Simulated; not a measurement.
## PtSe2/PtSe2 (commensurate twisted bilayer): band gap by G0W0 on PBE

Aim: the quasiparticle gap of PtSe2/PtSe2 (commensurate twisted bilayer), starting from PBE.

Main program and level: unnamed code; PBE, then G0W0 on it, plane waves, PAW.

## Step 1: Starting point

The cell holds 42 atoms: 14 Pt and 28 Se. Cell: a = 9.895 Å, b = 9.895 Å, c = 44.500 Å, α = 90.0°, β = 90.0°, γ = 120.0°. It derives from Pt1Se2. Regions: layer 1 (PtSe2), 21 atoms (7 Pt and 14 Se); layer 2 (PtSe2), 21 atoms (7 Pt and 14 Se). Vacuum lies along c.

The start is a generated structure, not a measured one. At the settings of the band run the largest force is still 0.10 eV/Å. Spin-orbit coupling is left out unless a step names it. The Coulomb interaction is cut off across the vacuum.

## Step 2: Relaxation

Gaps follow bond lengths, so the structure is brought to rest first.

This step: DFT, PBE-D3(BJ), plane waves, PAW; PAW set soft_1.

input.yaml reads:

```yaml
crystal:
  lattice:
    - [9.8951099034, 0.0, 0.0]
    - [-4.9475549517, 8.5694165496, 0.0]
    - [0.0, 0.0, 44.5]
  atoms:
    - { symbol: Pt, position: [0.380952381, 0.4761904762, 0.4323595506] }
    - { symbol: Pt, position: [0.5238095238, 0.9047619048, 0.4323595506] }
    - { symbol: Pt, position: [0.6666666667, 0.3333333333, 0.4323595506] }
    - { symbol: Pt, position: [0.8095238095, 0.7619047619, 0.4323595506] }
    - { symbol: Pt, position: [0.9523809524, 0.1904761905, 0.4323595506] }
    - { symbol: Pt, position: [0.0952380952, 0.619047619, 0.4323595506] }
    - { symbol: Pt, position: [0.2380952381, 0.0476190476, 0.4323595506] }
    - { symbol: Se, position: [0.5714285714, 0.7142857143, 0.4617977528] }
    - { symbol: Se, position: [0.7142857143, 0.1428571429, 0.4617977528] }
    - { symbol: Se, position: [0.8571428571, 0.5714285714, 0.4617977528] }
    - { symbol: Se, position: [0.0, 0.0, 0.4617977528] }
    - { symbol: Se, position: [0.1428571429, 0.4285714286, 0.4617977528] }
    - { symbol: Se, position: [0.2857142857, 0.8571428571, 0.4617977528] }
    - { symbol: Se, position: [0.4285714286, 0.2857142857, 0.4617977528] }
    - { symbol: Se, position: [0.619047619, 0.5238095238, 0.4029213483] }
    - { symbol: Se, position: [0.7619047619, 0.9523809524, 0.4029213483] }
    - { symbol: Se, position: [0.9047619048, 0.380952381, 0.4029213483] }
    - { symbol: Se, position: [0.0476190476, 0.8095238095, 0.4029213483] }
    - { symbol: Se, position: [0.1904761905, 0.2380952381, 0.4029213483] }
    - { symbol: Se, position: [0.3333333333, 0.6666666667, 0.4029213483] }
    - { symbol: Se, position: [0.4761904762, 0.0952380952, 0.4029213483] }
    - { symbol: Pt, position: [0.8095238095, 0.0476190476, 0.5676404494] }
    - { symbol: Pt, position: [0.0952380952, 0.4761904762, 0.5676404494] }
    - { symbol: Pt, position: [0.380952381, 0.9047619048, 0.5676404494] }
    - { symbol: Pt, position: [0.6666666667, 0.3333333333, 0.5676404494] }
    - { symbol: Pt, position: [0.9523809524, 0.7619047619, 0.5676404494] }
    - { symbol: Pt, position: [0.2380952381, 0.1904761905, 0.5676404494] }
    - { symbol: Pt, position: [0.5238095238, 0.619047619, 0.5676404494] }
    - { symbol: Se, position: [0.5714285714, 0.8571428571, 0.5970786517] }
    - { symbol: Se, position: [0.8571428571, 0.2857142857, 0.5970786517] }
    - { symbol: Se, position: [0.1428571429, 0.7142857143, 0.5970786517] }
    - { symbol: Se, position: [0.4285714286, 0.1428571429, 0.5970786517] }
    - { symbol: Se, position: [0.7142857143, 0.5714285714, 0.5970786517] }
    - { symbol: Se, position: [0.0, 0.0, 0.5970786517] }
    - { symbol: Se, position: [0.2857142857, 0.4285714286, 0.5970786517] }
    - { symbol: Se, position: [0.619047619, 0.0952380952, 0.5382022472] }
    - { symbol: Se, position: [0.9047619048, 0.5238095238, 0.5382022472] }
    - { symbol: Se, position: [0.1904761905, 0.9523809524, 0.5382022472] }
    - { symbol: Se, position: [0.4761904762, 0.380952381, 0.5382022472] }
    - { symbol: Se, position: [0.7619047619, 0.8095238095, 0.5382022472] }
    - { symbol: Se, position: [0.0476190476, 0.2380952381, 0.5382022472] }
    - { symbol: Se, position: [0.3333333333, 0.6666666667, 0.5382022472] }
  periodic: [true, true, false]
kpoints:
  mp_grid: { grid: [3, 3, 1] }
hamiltonian:
  xc: pbe
  dispersion: d3bj
  pseudopotentials: { kind: paw, paw: { folder: soft_1 } }
scf:
  occupations: { method: fermi_dirac, width: 0.02 }
relax:
  f_tol: 0.02
  max_steps: 100
```

Launch:

```sh
> dft run input.yaml --threads 32 --pin off --max-ram 82944MiB --backend cuda --events-out ev --progress --plain --runs-dir out --devices 1 --max-vram 78GiB
```

Numbers of over 12 decimals in the logs are rounded to 6 here.

Output:

```text
The last accepted step is kept in <dir> (removed where the run ends without a failure and the disk answers)
GPUs: using 1 of 1 available (devices: 1).
Engine: dft, aarch64-unknown-linux-gnu
Pseudopotentials: kind: paw
Pseudopotential: Pt, paw, valence charge 18, recommended cutoff 420 eV (normal), soft_1/Pt.paw
Pseudopotential: Se, paw, valence charge 16, recommended cutoff 420 eV (normal), soft_1/Se.paw
Functional definition: PBE
  parameter kappa = 0.804
  parameter beta = 0.066725
  exchange = pbe_x(kappa = kappa, mu = beta*pi^2/3)
  correlation = pbe_c(beta = beta)
[...]
Crystal: 42 atoms, lattice volume = 3773.392 Å³
Basis set: ecut = 420 eV, 73901 PW (Γ), exchange–correlation on 144×144×600 points (8 copies of the dense FFT grid, shifted against one another)
Bands: 420, of which v1, the nominal top of the filled ones, is band 350 counted from 1 (349 counted from 0)
Symmetry: 6 space group operations
Space group: P321 (ITA 150), of the structure as read, at distance tolerance 1.6e-4 Å
k-points: 3 of 9 (time reversal used)
Non-local potential: Pt, projectors of the file, l = 0: 3, l = 1: 2, l = 2: 2, l = 3: 1
Non-local potential: Se, projectors of the file, l = 0: 2, l = 1: 2, l = 2: 3, l = 3: 1
PAW form: soft (Blöchl's): semilocal exchange-correlation on the pseudo side does not see the compensation charge
PAW one-centre angular grid: Pt, 590 points (default); XC on 64 Gauss nodes
PAW one-centre angular grid: Se, 590 points (default); XC on 64 Gauss nodes
Initial density: superposition of atomic densities (neutral atoms: chi_scale 0, normalization atom)
Initial wavefunctions: pseudopotential atomic-orbital guess
[...]
Functional: x = pbe(κ = 0.804, μ = 0.219515), c = pbe(β = 0.066725)
SCF iter   1: F=—  HF=-328522.539117 eV  |F-HF|=—  |Δ(HF+E_count)|=         —  Δρ=3.89e-2  dr2=6.32e1  ethr=3.10e-3  ⟨swp⟩=10.3  Hψ=5832  notcnv=0  defer=54
preconditioner: auto → Resta (q_TF=auto, 2.060 Å⁻¹)  ε∞=2.3  [insulator: Δε(μ)=1.293 eV  Ē_g=9.286 eV  σ=0.020 eV  W_gap=1.00  n_scr=562 (ndim 8)  ℏωp=10.6 eV  f_vac=0.727  D(μ)=0.00/eV (n_scr^D=0)  ε∞_Penn≈2.3  vacuum switching on, ρ_ref=6.3e-3 e/Å³]
SCF iter   2: F=—  HF=-328518.260563 eV  |F-HF|=—  |Δ(HF+E_count)|=    4.28e0  Δρ=2.26e-2  dr2=3.79e1  ethr=3.10e-3  ⟨swp⟩=4.0  Hψ=2904  notcnv=0  defer=187
[...]
SCF iter  11: F=-328511.226761 eV  HF=-328511.226762 eV  |F-HF|=1.17e-6  |Δ(HF+E_count)|=   6.50e-6  Δρ=6.68e-6  dr2=3.45e-6  ethr=1.43e-9  ⟨swp⟩=5.0  Hψ=4211  notcnv=0
SCF 1 converged in 11 iterations: F = -328511.226761 eV  dr2 = 3.45e-6
  greatest PAW one-centre occupation: 1.000 electrons in one spin orbital (limit 2), on the Pt atom at site 24 (counted from 0), in its partial waves of l = 0
relax step   1: F+E_penalty+E_count = -328511.22676117 eV  Δ(F+E_penalty+E_count) = +0.000e0 eV  max|allowed force component| = 7.868e-2 eV/Å  Δτ_max = 0.0000 Å  (11 SCF iters, dr2 threshold 1.00e-5 eV, accepted)
[...]
relax step   2: F+E_penalty+E_count = -328511.39413495 eV  Δ(F+E_penalty+E_count) = -1.674e-1 eV  max|allowed force component| = 1.497e-1 eV/Å  Δτ_max = 0.1948 Å  (12 SCF iters, accepted)
[...]
relax step   3: F+E_penalty+E_count = -328511.39520658 eV  Δ(F+E_penalty+E_count) = -1.072e-3 eV  max|allowed force component| = 1.423e-1 eV/Å  Δτ_max = 0.0553 Å  (8 SCF iters, dr2 threshold 1.40e-6 eV, accepted)
[...]
relax step   4: F+E_penalty+E_count = -328511.40495329 eV  Δ(F+E_penalty+E_count) = -9.747e-3 eV  max|allowed force component| = 3.813e-3 eV/Å  Δτ_max = 0.0161 Å  (6 SCF iters, dr2 threshold 1.83e-5 eV, accepted)
[...]
relax step   5: F+E_penalty+E_count = -328511.40495451 eV  Δ(F+E_penalty+E_count) = -1.226e-6 eV  max|allowed force component| = 3.909e-3 eV/Å  Δτ_max = 0.0000 Å  (5 SCF iters, accepted)
SCF converged after 5 iterations
[...]
atom  26  Pt     0.00220409    -0.00102060    -0.00155815
  atom  27  Pt    -0.00021818     0.00241910    -0.00155815
  atom  28  Pt    -0.00175441     0.00277877     0.00307280
  atom  29  Se     0.00075351    -0.00355967     0.00073604
  atom  30  Se     0.00015212     0.00162794    -0.00001289
  atom  31  Se     0.00270601     0.00243240     0.00073604
  atom  32  Se     0.00133378    -0.00094571    -0.00001289
  atom  33  Se    -0.00148590    -0.00068223    -0.00001289
  atom  34  Se    -0.00000000    -0.00000000    -0.00038353
  atom  35  Se    -0.00345952     0.00112728     0.00073604
  atom  36  Se     0.00097182    -0.00038078     0.00240615
  atom  37  Se    -0.00015615     0.00103201     0.00240615
  atom  38  Se    -0.00175965    -0.00019194     0.00196332
  atom  39  Se    -0.00081567    -0.00065124     0.00240615
  atom  40  Se     0.00071360     0.00161987     0.00196332
  atom  41  Se     0.00104605    -0.00142794     0.00196332
  atom  42  Se     0.00000000    -0.00000000     0.00390936
  max |Σ_I F_I| component: 1.47e-17 eV/Å
--- Relaxed structure (5 steps of the walk, 5 accepted, 0 SCFs on fresh bases) ---
  F+E_penalty+E_count = -328511.40495451 eV   max|allowed force component| = 3.909e-3 eV/Å
  cell:  # Å, volume = 3773.3917 Å³
    - [9.895110, 0.0, 0.0]
    - [-4.947555, 8.569417, 0.0]
    - [0.0, 0.0, 44.5]
  atoms:
    - { symbol: Pt, position: [0.380657, 0.475595, 0.437205] }
    - { symbol: Pt, position: [0.524405, 0.905062, 0.437205] }
    - { symbol: Pt, position: [0.666667, 0.333333, 0.436502] }
    - { symbol: Pt, position: [0.808310, 0.762742, 0.436525] }
    - { symbol: Pt, position: [0.954432, 0.191690, 0.436525] }
    - { symbol: Pt, position: [0.094938, 0.619343, 0.437205] }
    - { symbol: Pt, position: [0.237258, 0.045568, 0.436525] }
    - { symbol: Se, position: [0.571176, 0.714160, 0.466472] }
    - { symbol: Se, position: [0.718929, 0.145661, 0.465521] }
    - { symbol: Se, position: [0.854339, 0.573268, 0.465521] }
    - { symbol: Se, position: [2.5109483540063124e-18, 0, 0.466065] }
    - { symbol: Se, position: [0.142984, 0.428824, 0.466472] }
    - { symbol: Se, position: [0.285840, 0.857016, 0.466472] }
    - { symbol: Se, position: [0.426732, 0.281071, 0.465521] }
    - { symbol: Se, position: [0.617553, 0.523966, 0.407359] }
    - { symbol: Se, position: [0.761900, 0.954560, 0.407171] }
    - { symbol: Se, position: [0.906413, 0.382447, 0.407359] }
    - { symbol: Se, position: [0.045440, 0.807340, 0.407171] }
    - { symbol: Se, position: [0.192660, 0.238100, 0.407171] }
    - { symbol: Se, position: [0.333333, 0.666667, 0.408181] }
    - { symbol: Se, position: [0.476034, 0.093587, 0.407359] }
    - { symbol: Pt, position: [0.808928, 0.047323, 0.562795] }
    - { symbol: Pt, position: [0.096076, 0.474977, 0.563475] }
    - { symbol: Pt, position: [0.378901, 0.903924, 0.563475] }
    - { symbol: Pt, position: [0.666667, 0.333333, 0.563498] }
    - { symbol: Pt, position: [0.952677, 0.761605, 0.562795] }
    - { symbol: Pt, position: [0.238395, 0.191072, 0.562795] }
    - { symbol: Pt, position: [0.525023, 0.621099, 0.563475] }
    - { symbol: Se, position: [0.571433, 0.859327, 0.592829] }
    - { symbol: Se, position: [0.857299, 0.284220, 0.592641] }
    - { symbol: Se, position: [0.140673, 0.712106, 0.592829] }
    - { symbol: Se, position: [0.426920, 0.142701, 0.592641] }
    - { symbol: Se, position: [0.715780, 0.573080, 0.592641] }
    - { symbol: Se, position: [-2.9817241342921217e-18, 0, 0.591819] }
    - { symbol: Se, position: [0.287894, 0.428567, 0.592829] }
    - { symbol: Se, position: [0.614405, 0.093399, 0.534479] }
    - { symbol: Se, position: [0.906601, 0.521006, 0.534479] }
    - { symbol: Se, position: [0.190350, 0.952507, 0.533528] }
    - { symbol: Se, position: [0.478994, 0.385595, 0.534479] }
    - { symbol: Se, position: [0.762157, 0.809650, 0.533528] }
    - { symbol: Se, position: [0.047493, 0.237843, 0.533528] }
    - { symbol: Se, position: [0.333333, 0.666667, 0.533935] }
```

Wall time 7 s (1 × NVIDIA GB200 (shared by 2 runs) with 32 threads of Arm Neoverse V2, shared host); peak memory 2 GiB; 27 s of CPU time.

Relaxation path:

| step | energy less that of the first step (eV) | largest force component (eV/Å) |
| --- | --- | --- |
| 1 | 0.0000 | 0.0787 |
| 2 | -0.1674 | 0.1497 |
| 3 | -0.1684 | 0.1423 |
| 4 | -0.1782 | 0.0038 |
| 5 | -0.1782 | 0.0039 |

The run keeps the 6 symmetry operations that it works with, so distortions that break them were not tested.

The atoms that moved most (Å):

```
atom      dx      dy      dz  length
Se34   0.000   0.000  -0.234   0.234
Se20   0.000   0.000   0.234   0.234
 Pt2   0.004   0.003   0.216   0.216
 Pt6  -0.004   0.003   0.216   0.216
 Pt1   0.000  -0.005   0.216   0.216
Pt26   0.004  -0.003  -0.216   0.216
Pt22  -0.004  -0.003  -0.216   0.216
Pt27   0.000   0.005  -0.216   0.216
```

## Step 3: The PBE band structure

Levels along a band path, at the cheap level, show where the edges lie and whether the meshes to come will hold them.

This step: DFT, PBE, plane waves, PAW; PAW set soft_1.

The cell differs from the one that the last finished run ended in (c 44.500 → 39.700 Å).

input.yaml reads:

```yaml
crystal:
  lattice:
    - [9.8951099034, 0.0, 0.0]
    - [-4.9475549517, 8.5694165496, 0.0]
    - [0.0, 0.0, 39.7]
  atoms:
    - { symbol: Pt, position: [0.380656822, 0.4755950478, 0.429612813] }
    - { symbol: Pt, position: [0.5244049522, 0.9050617742, 0.429612813] }
    - { symbol: Pt, position: [0.6666666667, 0.3333333333, 0.4288249824] }
    - { symbol: Pt, position: [0.8083103978, 0.7627422374, 0.4288508694] }
    - { symbol: Pt, position: [0.9544318397, 0.1916896022, 0.4288508694] }
    - { symbol: Pt, position: [0.0949382258, 0.619343178, 0.429612813] }
    - { symbol: Pt, position: [0.2372577626, 0.0455681603, 0.4288508694] }
    - { symbol: Se, position: [0.5711762349, 0.7141598695, 0.4624183261] }
    - { symbol: Se, position: [0.7189287298, 0.1456607157, 0.4613523405] }
    - { symbol: Se, position: [0.8543392843, 0.5732680141, 0.4613523405] }
    - { symbol: Se, position: [0.0, 0.0, 0.4619622182] }
    - { symbol: Se, position: [0.1429836347, 0.4288237651, 0.4624183261] }
    - { symbol: Se, position: [0.2858401305, 0.8570163653, 0.4624183261] }
    - { symbol: Se, position: [0.4267319859, 0.2810712702, 0.4613523405] }
    - { symbol: Se, position: [0.6175530008, 0.5239658452, 0.3961585411] }
    - { symbol: Se, position: [0.7618999003, 0.9545603029, 0.3959478065] }
    - { symbol: Se, position: [0.9064128444, 0.3824469992, 0.3961585411] }
    - { symbol: Se, position: [0.0454396971, 0.8073395975, 0.3959478065] }
    - { symbol: Se, position: [0.1926604025, 0.2381000997, 0.3959478065] }
    - { symbol: Se, position: [0.3333333333, 0.6666666667, 0.3970795916] }
    - { symbol: Se, position: [0.4760341548, 0.0935871556, 0.3961585411] }
    - { symbol: Pt, position: [0.8089283812, 0.0473234887, 0.570387187] }
    - { symbol: Pt, position: [0.0960755708, 0.4749770644, 0.5711491306] }
    - { symbol: Pt, position: [0.3789014937, 0.9039244292, 0.5711491306] }
    - { symbol: Pt, position: [0.6666666667, 0.3333333333, 0.5711750176] }
    - { symbol: Pt, position: [0.9526765113, 0.7616048925, 0.570387187] }
    - { symbol: Pt, position: [0.2383951075, 0.1910716188, 0.570387187] }
    - { symbol: Pt, position: [0.5250229356, 0.6210985063, 0.5711491306] }
    - { symbol: Se, position: [0.571433433, 0.8593270692, 0.6040521935] }
    - { symbol: Se, position: [0.8572991785, 0.2842196675, 0.6038414589] }
    - { symbol: Se, position: [0.1406729308, 0.7121063638, 0.6040521935] }
    - { symbol: Se, position: [0.426920489, 0.1427008215, 0.6038414589] }
    - { symbol: Se, position: [0.7157803325, 0.573079511, 0.6038414589] }
    - { symbol: Se, position: [0.0, 0.0, 0.6029204084] }
    - { symbol: Se, position: [0.2878936362, 0.428566567, 0.6040521935] }
    - { symbol: Se, position: [0.6144046035, 0.0933986525, 0.5386476595] }
    - { symbol: Se, position: [0.9066013475, 0.521005951, 0.5386476595] }
    - { symbol: Se, position: [0.1903496987, 0.9525067971, 0.5375816739] }
    - { symbol: Se, position: [0.478994049, 0.3855953965, 0.5386476595] }
    - { symbol: Se, position: [0.7621570985, 0.8096503013, 0.5375816739] }
    - { symbol: Se, position: [0.0474932029, 0.2378429015, 0.5375816739] }
    - { symbol: Se, position: [0.3333333333, 0.6666666667, 0.5380377818] }
  periodic: [true, true, false]
kpoints:
  mp_grid: { grid: [3, 3, 1] }
  band_path:
    path:
      - [0, 0, 0]
      - [0.5, 0, 0]
      - [0.3333333333333, 0.3333333333333, 0]
      - [0, 0, 0]
    npoints: 10
hamiltonian:
  xc: pbe
  pseudopotentials: { kind: paw, paw: { folder: soft_1 } }
scf:
  occupations: { method: fermi_dirac, width: 0.02 }
  n_extra_bands: 18
output:
  eigenvalues: true
  forces: true
  stress: true
```

Output:

```text
[...]
GPUs: using 1 of 1 available (devices: 1).
[...]
Crystal: 42 atoms, lattice volume = 3366.374 Å³
Basis set: ecut = 420 eV, 65941 PW (Γ), exchange–correlation on 144×144×540 points (8 copies of the dense FFT grid, shifted against one another)
Bands: 368, of which v1, the nominal top of the filled ones, is band 350 counted from 1 (349 counted from 0)
Symmetry: 6 space group operations
[...]
k-points: 3 of 9 (time reversal used)
[...]
SCF iter   1: F=—  HF=-328507.636259 eV  |F-HF|=—  |Δ(HF+E_count)|=         —  Δρ=4.09e-2  dr2=6.21e1  ethr=3.10e-3  ⟨swp⟩=10.0  Hψ=5446  notcnv=0
[...]
SCF iter   6: F=—  HF=-328496.508076 eV  |F-HF|=—  |Δ(HF+E_count)|=   1.73e-3  Δρ=3.04e-4  dr2=3.28e-3  ethr=1.30e-5  ⟨swp⟩=3.0  Hψ=1866  notcnv=0  defer=11
[...]
SCF iter  11: F=—  HF=-328496.506151 eV  |F-HF|=—  |Δ(HF+E_count)|=   2.81e-8  Δρ=4.29e-6  dr2=1.51e-6  ethr=3.17e-9  ⟨swp⟩=3.0  Hψ=1891  notcnv=0  defer=11
[...]
SCF iter  13: F=-328496.506154 eV  HF=-328496.506154 eV  |F-HF|=5.95e-8  |Δ(HF+E_count)|=   7.10e-7  Δρ=8.97e-7  dr2=6.24e-8  ethr=1.43e-11  ⟨swp⟩=16.0  Hψ=4977  notcnv=0
SCF 1 converged in 13 iterations: F = -328496.506154 eV  dr2 = 6.24e-8
[...]
NSCF: frozen V_eff on 31 k-points
SCF converged after 13 iterations
Free energy (F): -328496.506154 eV
[...]
Internal energy: -328496.506154 eV  (E = F + TS)
E sigma→0 (E₀):  -328496.506154 eV
Entropy (-TS):   -0.000000 eV (-0.000 meV/atom)
Fermi energy:    -4.763854 eV
[...]
```

The job ended after 13 s (1 × NVIDIA GB200 (shared by 2 runs) with 32 threads; peak memory 2.3 GiB; 96 s of CPU time).

In the SCF lines HF is the Harris–Foulkes energy and dr2 the Hartree energy of the density residual, in eV; the loop may stop once dr2 is under the threshold and the program's other checks hold. Hψ counts applications of the Hamiltonian.

This step gave:

* filled bands: 350
* gap: 0.6091 eV
* valence top at: k = (0.350, 0.000, 0.000)
* conduction bottom at: k = (0.383, 0.233, 0.000)
* least direct gap: 0.6973 eV
* cell height: 39.70 Å
* thickness between outer atoms: 8.262 Å
* ionisation potential (top face): 5.087 eV
* electron affinity (top face): 4.478 eV

In a supercell the zone is folded, so edges from different points of the primitive zone can meet at one k.

The electronic bands at the labelled points (eV, zero at the top of the highest nominally filled band):

```csv
point,band 347,band 348,band 349,band 350,band 351,band 352,band 353,band 354
Γ,-0.69,-0.65,-0.65,-0.37,0.87,0.88,0.88,0.91
halfway,-0.68,-0.63,-0.44,-0.07,0.76,0.82,0.85,0.87
M,-0.76,-0.72,-0.14,-0.05,0.83,0.86,0.91,0.91
halfway,-0.78,-0.54,-0.19,-0.12,0.64,0.81,0.81,1.00
K,-0.83,-0.31,-0.31,-0.23,0.64,0.66,0.66,1.08
halfway,-0.67,-0.56,-0.45,-0.04,0.77,0.79,0.89,0.89
Γ,-0.69,-0.65,-0.65,-0.37,0.87,0.88,0.88,0.91
```

(Part 1 of 2 ends here.)

[Paths, hosts, dates, memory and timing lines, banners, echoed tables and standing remarks are left out of the program output.]

[Logs are printed without paths, hosts, clocks, repeated set-up lines and the standing remarks that a program may print on its own settings, such as how far it seeks lower states.]

[Runs of the session that timed out or met a known fault of the program may be left out.]

[Cells called generated may have been cut or substituted from an entry of the Crystallography Open Database or the Materials Project.]

[Hosts, paths, dates, database ids (printed as entryN), source tags and the programs' standing remarks are cut or masked in the printed files.]
